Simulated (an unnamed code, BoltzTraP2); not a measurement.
# ZnPbO2 (invented, CuAu-ordered zincblende type): band edges, effective masses and transport, part 3 of 3

How do electrons and holes move in ZnPbO2 (invented, CuAu-ordered zincblende type)? Find the band edges, their curvature and the transport coefficients against doping.

unnamed code; DFT PBE, scalar-relativistic, plane waves, PAW.

So far, gap on the ground-state mesh (eV): step 3 (rough relaxation) 0.561; step 4 (relaxing the structure) 0.551; step 5 (tighter thresholds) 0.551; step 6 (band mesh and path) 0.551; step 7 (curvature at the band edges) 0.551. Also hole density-of-states mass at 300 K (m_e): step 8 (Boltzmann transport at constant relaxation time) 1.09.

## Step 9: The same bands in BoltzTraP2

A public code on the same bands checks the own sums.

This step: DFT PBE, scalar-relativistic, plane waves, PAW; rigid bands, constant relaxation time (BoltzTraP2 26.3.1).

Launch:

```
> btp2 -vv -n 2 interpolate -m 5 -e -0.1 -E 0.1 boltztrap.boltztrap
> btp2 -vv -n 2 integrate interpolation.bt2 300:1000:300
```

Numbers of over 12 decimals in the logs are rounded to 6 here.

Output:

```text
[... loader messages cut ...]
INFO    │ successfully loaded a VASP calculation
INFO    │ Fermi energy: 0.313124
INFO    │ Number of independent second-order linear response tensors: 2
INFO    │ Nvalence (before BANDANA) = 38.0
INFO    │ BANDANA output
INFO    │ 15 0.153431 0.214120 True
INFO    │ 16 0.171851 0.236766 True
INFO    │ 17 0.189966 0.240029 True
INFO    │ 18 0.238900 0.303004 True
INFO    │ 19 0.323244 0.415546 True
INFO    │ 20 0.341444 0.485497 True
INFO    │ Nvalence (after BANDANA chops off low and high lying bands) = 8.0
INFO    │ there are 315 irreducible k points in the input
INFO    │ 1575 irreducible k points have been requested
INFO    │ 16 unique rotations
INFO    │ 25200 total k points in the sphere
INFO    │ 1869 irreducible k points have been generated
INFO    │ the interpolation took 0.254 s
INFO    │ about to save the results to <dir>
INFO    │ saving the results took 0.058 s
INFO    │ successfully loaded a BT2 calculation
INFO    │ Fermi energy: 0.313124
INFO    │ sucessfully loaded interpolation.bt2
INFO    │ rebuilding the bands took 0.286 s
INFO    │ computing the DOS took 0.107 s
INFO    │ smoothing the DOS took 0.000473 s
INFO    │ Temperatures: [300. 600. 900.]
INFO    │ Fermi level from DFT: 0.313124
INFO    │ Refined Fermi level: 0.313421
INFO    │ Intrinsic chemical potential for each T: [0.31342081 0.31342081 0.31608886]
INFO    │ Chemical potentials: [0.17997159 0.1804465  0.18092141 0.18139632 0.18187123 0.18234613
INFO    │  ...
INFO    │ computing the FD moments took 0.117 s
INFO    │ trace output file: interpolation.trace
INFO    │ conductivity/seebeck output file: interpolation.condtens
INFO    │ Hall coefficient output file: interpolation.halltens
INFO    │ JSON output file: interpolation.btj
```

It took 3.2 s on 2 threads of Intel Xeon 6975P-C (Granite Rapids), shared host; peak memory 0.57 GiB; 3.6 s of CPU time.

Resolved: 1.6 or more steps of the interpolation mesh to the thermal or Fermi wavevector, and some 400 points in the thermal shell; interpolated between the rows of .condtens and .halltens to the stated doping; y agrees with x. Transport, by row:

```tsv
T (K)	doping (cm^-3, + holes)	mu - E_VBM (eV)	S x (uV/K)	S z (uV/K)	sigma/tau x (1/(Ω m s))	sigma/tau z (1/(Ω m s))	kappa_e/tau x (W/(m K s))	kappa_e/tau z (W/(m K s))	R_H xyz, B along z (cm³/C)	resolved by the mesh
300	-1.00e21	1.117	-54.2	-45	4.80e19	5.30e19	3.57e14	3.76e14	-0.0061	no
300	-3.00e20	0.9688	-56.7	-25.5	1.76e19	2.70e19	1.43e14	1.87e14	-0.0208	no
300	-1.00e20	0.8054	-48.3	-35.3	6.61e18	1.30e19	5.02e13	8.08e13	-0.0635	no
300	-3.00e19	0.667	-86.8	-65.5	2.08e18	4.71e18	1.47e13	2.69e13	-0.214	no
300	-1.00e19	0.6012	-150.1	-165.2	7.58e17	1.55e18	4.53e12	8.66e12	-0.611	no
300	-1.00e18	0.5218	-329.5	-314.6	7.88e16	1.71e17	4.32e11	1.13e12	-6.05	no
300	1.00e18	0.0882	501.6	504.2	2.86e16	1.72e16	1.71e11	1.01e11	6.48	yes
300	1.00e19	0.0255	307.5	309.2	2.85e17	1.72e17	1.72e12	1.02e12	0.647	yes
300	3.00e19	-0.0097	220.7	222.3	8.59e17	5.21e17	5.14e12	3.06e12	0.213	yes
300	1.00e20	-0.0618	133.9	133.4	2.91e18	1.79e18	1.73e13	9.91e12	0.0615	no
300	3.00e20	-0.1379	69.8	62.1	8.08e18	4.79e18	5.42e13	3.14e13	0.0209	yes
300	1.00e21	-0.2882	37.9	22.1	2.22e19	1.12e19	1.58e14	7.62e13	0.00631	yes
600	-1.00e21	1.097	-90	-70.6	4.74e19	5.07e19	7.34e14	7.61e14	-0.00608	yes
600	-3.00e20	0.9389	-99.9	-69.5	1.73e19	2.43e19	3.08e14	3.89e14	-0.0207	no
600	-1.00e20	0.7854	-105.5	-84.6	6.55e18	1.15e19	1.10e14	1.64e14	-0.0626	no
600	-3.00e19	0.6461	-158.8	-142	2.08e18	4.12e18	2.93e13	5.01e13	-0.21	no
600	-1.00e19	0.562	-236.4	-225.6	7.16e17	1.46e18	9.31e12	1.58e13	-0.624	no
600	-1.00e18	0.4308	-414.2	-411.6	7.51e16	1.54e17	1.56e12	2.01e12	-5.96	no
600	1.00e18	0.2295	521.8	369	2.96e16	2.00e16	1.95e12	3.09e12	4.73	yes
600	1.00e19	0.1097	398.1	389.8	2.74e17	1.63e17	3.16e12	1.97e12	0.632	yes
600	3.00e19	0.0488	306.2	299.1	8.18e17	4.86e17	9.03e12	4.97e12	0.211	yes
600	1.00e20	-0.027	209	200.5	2.68e18	1.58e18	3.03e13	1.64e13	0.0631	yes
600	3.00e20	-0.1182	131.1	119.9	7.57e18	4.32e18	9.27e13	5.08e13	0.0212	yes
600	1.00e21	-0.2666	75.1	66.8	2.06e19	1.03e19	2.87e14	1.74e14	0.00659	yes
900	-1.00e21	1.067	-127.6	-96.2	4.59e19	4.81e19	1.08e15	1.07e15	-0.00604	yes
900	-3.00e20	0.8944	-151.5	-109.9	1.64e19	2.20e19	4.63e14	5.41e14	-0.0209	yes
900	-1.00e20	0.7431	-174.5	-137.2	6.15e18	1.00e19	1.79e14	2.29e14	-0.0632	no
900	-3.00e19	0.6016	-234.6	-204.1	1.97e18	3.58e18	5.49e13	7.29e13	-0.21	yes
900	-1.00e19	0.5004	-303.4	-282.9	6.97e17	1.30e18	2.48e13	2.83e13	-0.599	yes
900	-1.00e18	0.3787	-254.1	-347.5	1.93e17	3.24e17	3.22e13	2.31e13	-1.69	no
900	1.00e18	0.3342	-71.6	-290.2	1.49e17	2.08e17	3.93e13	3.07e13	-1.34	no
900	1.00e19	0.2187	374.6	228.4	2.72e17	1.85e17	2.46e13	3.38e13	0.422	yes
900	3.00e19	0.1329	355.8	330	7.34e17	4.32e17	1.96e13	2.11e13	0.209	yes
900	1.00e20	0.0306	266.2	261.1	2.37e18	1.36e18	4.30e13	3.16e13	0.0659	yes
900	3.00e20	-0.0779	184.5	183.9	6.68e18	3.74e18	1.22e14	8.79e13	0.0223	yes
900	1.00e21	-0.2299	117.1	135.3	1.83e19	9.85e18	3.68e14	2.98e14	0.00694	yes
```

Where its mesh resolves the carriers it lies within 5 µV/K of the own sums, in the mean over directions.

## Step 10: What came out

| Item | Value |
| --- | --- |
| gap | 0.551 eV, indirect |
| valence-band maximum | A |
| conduction-band minimum | Z |
| electron masses (mₑ) | 0.153, 0.354, 0.354 |
| hole masses (mₑ) | 0.914, 0.914, 1.48 |
| Seebeck coefficient at 300 K, p-type 1e19 cm⁻³ (x, y, z) | 307, 307, 305 µV/K |

In words: ZnPbO2 (invented, CuAu-ordered zincblende type) has an indirect gap of 0.55 eV at this level, from A to Z, with conductivity masses of 0.25 mₑ (from the curvature) for electrons and 1.1 mₑ for holes. The conduction valley is anisotropic: its heaviest mass is 2.3 times its lightest. At 1e20 cm⁻³ and 300 K the power factor over τ is larger for holes, by a factor of 2.8; equal relaxation times are assumed, which favours heavy bands. At low doping and high temperature, carriers excited across this gap cut the Seebeck coefficient and raise the Lorenz number. BoltzTraP2 and the finer own interpolation differ by 1 µV/K in the median over 21 shared points, 4 at most. Between 1e17 and 1e18 cm⁻³ the Seebeck coefficient of holes falls by 198 µV/K, the (k/e) ln 10 = 198 µV/K a decade of a non-degenerate gas. The Lorenz number goes from 1.83 there (1.86 for one parabolic band at constant τ) to 2.35 at 1e21 cm⁻³, near the degenerate limit of 2.44, in 1e-8 V²/K². Semilocal functionals usually give gaps that are too small, and light masses that are too light along with them. Spin–orbit coupling is left out, which can shift and split bands of the heavier elements. The structure was built on a prototype and is not known to exist; its stability against other structures was not tested. Heavy hole masses rest on level differences of a few meV, which the changing plane-wave count disturbs at this cutoff; they can be off by a quarter.

[Launcher and loader lines and one remark on files are left out of these logs.]

[Logs are printed without paths, hosts, clocks, repeated set-up lines and the standing remarks that a program may print on its own settings, such as how far it seeks lower states.]

[Hosts, paths, dates, database ids (printed as entryN), source tags and the programs' standing remarks are cut or masked in the printed files.]
